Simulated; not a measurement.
Records of electronic-structure calculations.

## Ab initio melt-quench of Bi7.4O65.4Te27.2 (162 atoms)

The cell holds 162 atoms: 12 Bi, 106 O and 44 Te. Cell: a = 13.824 Å, b = 13.936 Å, c = 14.219 Å, α = 89.6°, β = 91.7°, γ = 90.2°. 162 atoms (12 Bi, 106 O, 44 Te) packed at random in a cube at 6.03 g/cm^3 and pushed apart as soft spheres, cations and anions kept from their own kind; a start for melting by ab initio MD, not an equilibrated structure. The density is a measured one.; then relaxed.

```yaml
method: Kohn-Sham DFT, PBE+D3(BJ), PAW (set soft_2, large core), plane waves (and 1 further level or step)
program: unnamed code
settings_of_one_run: cutoff 420 eV, 1×1×1 k-mesh, Fermi-Dirac occupations, smearing width 0.05 eV, threads 32, repeats 1×1×1, PAW set soft 2
cost: 8 runs, 27 min in all on 1 × NVIDIA GB200 with 32 threads of Arm Neoverse V2, shared host (the runs of this entry)
notes: One k-point samples the zone, so gaps and level spacings can miss the band edges. The program’s warnings: datasets by core. The highest filled and lowest empty levels differ by 1.56 eV (at Γ alone); a semilocal functional narrows such gaps, while the missing spin–orbit coupling widens them for these heavy elements, so the errors pull opposite ways. In a disordered cell it changes from sample to sample, and tail or defect levels can set it. No spin–orbit coupling is included, so levels derived from the heavy atoms are approximate.
mean_temperature_second_half_liquid_at_1350_k: 1393 K
temperature_swing_second_half_liquid_at_1350_k: 90.98 K
mean_pressure_second_half_liquid_at_1350_k: 2.786 GPa
slope_of_the_conserved_energy_against_time_by_least_squares_liquid_at_1350_k: -0.8385 meV/atom/ps
mean_temperature_second_half_held_at_300_k: 290.5 K
temperature_swing_second_half_held_at_300_k: 19.55 K
slope_of_the_conserved_energy_against_time_by_least_squares_held_at_300_k: -0.0333 meV/atom/ps
energy_change_in_the_relaxation_cell_and_atoms_relaxed: -38.61 meV/atom
r_m_s_displacement_cell_and_atoms_relaxed: 0.216 Å
largest_displacement_cell_and_atoms_relaxed: 0.419 Å
free_energy_per_atom: -2632.1843 eV/atom
density: 5.955 g/cm³
pressure: -0.01732 GPa
r_m_s_force_component: 0.00788 eV/Å
spacing_of_highest_filled_and_lowest_empty_level: 1.557 eV
wall_time_of_the_8_dft_runs: 27 min
```

Melting at 1800 K: by the end of the lags followed (0.30 ps), the least mobile element has a mean square displacement of 0.62 Å², too little over such short lags to show that the memory of the start is lost. Liquid at 1350 K: by the end of the lags followed (0.26 ps), the least mobile element has a mean square displacement of 0.39 Å², too little over such short lags to show that the memory of the start is lost.

**Bi3.2O66.1Te30.6 (186 atoms): melt and quench**

The cell holds 186 atoms: 6 Bi, 123 O and 57 Te. Its edges and angles: a = 14.904 Å, b = 14.021 Å, c = 14.804 Å, α = 94.7°, β = 87.4°, γ = 89.3°. 186 atoms (6 Bi, 123 O, 57 Te) packed at random in a cube at 5.43 g/cm^3 and pushed apart as soft spheres, cations and anions kept from their own kind; a start for melting by ab initio MD, not an equilibrated structure. The density is a measured one.; then relaxed.

```yaml
method: Kohn-Sham DFT, r2SCAN+D3(BJ), PAW (set soft_2), plane waves (and 1 further level or step)
program: unnamed code
settings_of_one_run: cutoff 500 eV, 1×1×1 k-mesh, Fermi-Dirac occupations, smearing width 0.05 eV, threads 32, repeats 1×1×1, PAW set soft 2
cost: 8 runs, 31 min in all on 1 × NVIDIA GB200 with 32 threads of Arm Neoverse V2, shared host (the runs of this entry)
notes: One k-point samples the zone, so gaps and level spacings can miss the band edges. The program’s warnings: dispersion damping borrowed. Liquid at 1350 K: the mean temperature of 1862 K lies well off the 1350 K of the input, so the thermostat hasn’t yet brought the run to equilibrium. Between filled and empty levels lie 1.91 eV (at Γ alone); a semilocal functional narrows such gaps, while the missing spin–orbit coupling widens them for these heavy elements, so the errors pull opposite ways. In a disordered cell it changes from sample to sample, and tail or defect levels can set it. Only the Γ point is sampled, in a cell whose shortest periodic width is 15 Å. No spin–orbit coupling is included, so levels derived from the heavy atoms are approximate.
mean_temperature_second_half_liquid_at_1350_k: 1862 K
temperature_swing_second_half_liquid_at_1350_k: 70.41 K
mean_pressure_second_half_liquid_at_1350_k: 3.162 GPa
slope_of_the_conserved_energy_against_time_by_least_squares_liquid_at_1350_k: -1.554 meV/atom/ps
mean_temperature_second_half_held_at_300_k: 341.7 K
temperature_swing_second_half_held_at_300_k: 15.97 K
slope_of_the_conserved_energy_against_time_by_least_squares_held_at_300_k: -0.322 meV/atom/ps
energy_change_in_the_relaxation_cell_and_atoms_relaxed: -70.7 meV/atom
r_m_s_displacement_cell_and_atoms_relaxed: 0.947 Å
largest_displacement_cell_and_atoms_relaxed: 3.677 Å
free_energy_per_atom: -2919.2488 eV/atom
density: 5.659 g/cm³
pressure: 0.01398 GPa
r_m_s_force_component: 0.01096 eV/Å
spacing_of_highest_filled_and_lowest_empty_level: 1.915 eV
wall_time_of_the_8_dft_runs: 31 min
```

Melting at 1800 K: by the end of the lags followed (0.10 ps), the least mobile element has a mean square displacement of 0.27 Å², too little over such short lags to show that the memory of the start is lost. Melting at 1800 K: the mean temperature of 2857 K lies well off the 1800 K of the input, so the thermostat hasn't yet brought the run to equilibrium.

[Logs are printed without paths, hosts, clocks, repeated set-up lines and the standing remarks that a program may print on its own settings, such as how far it seeks lower states.]

[Hosts, paths, dates, database ids (printed as entryN), source tags and the programs' standing remarks are cut or masked in the printed files.]
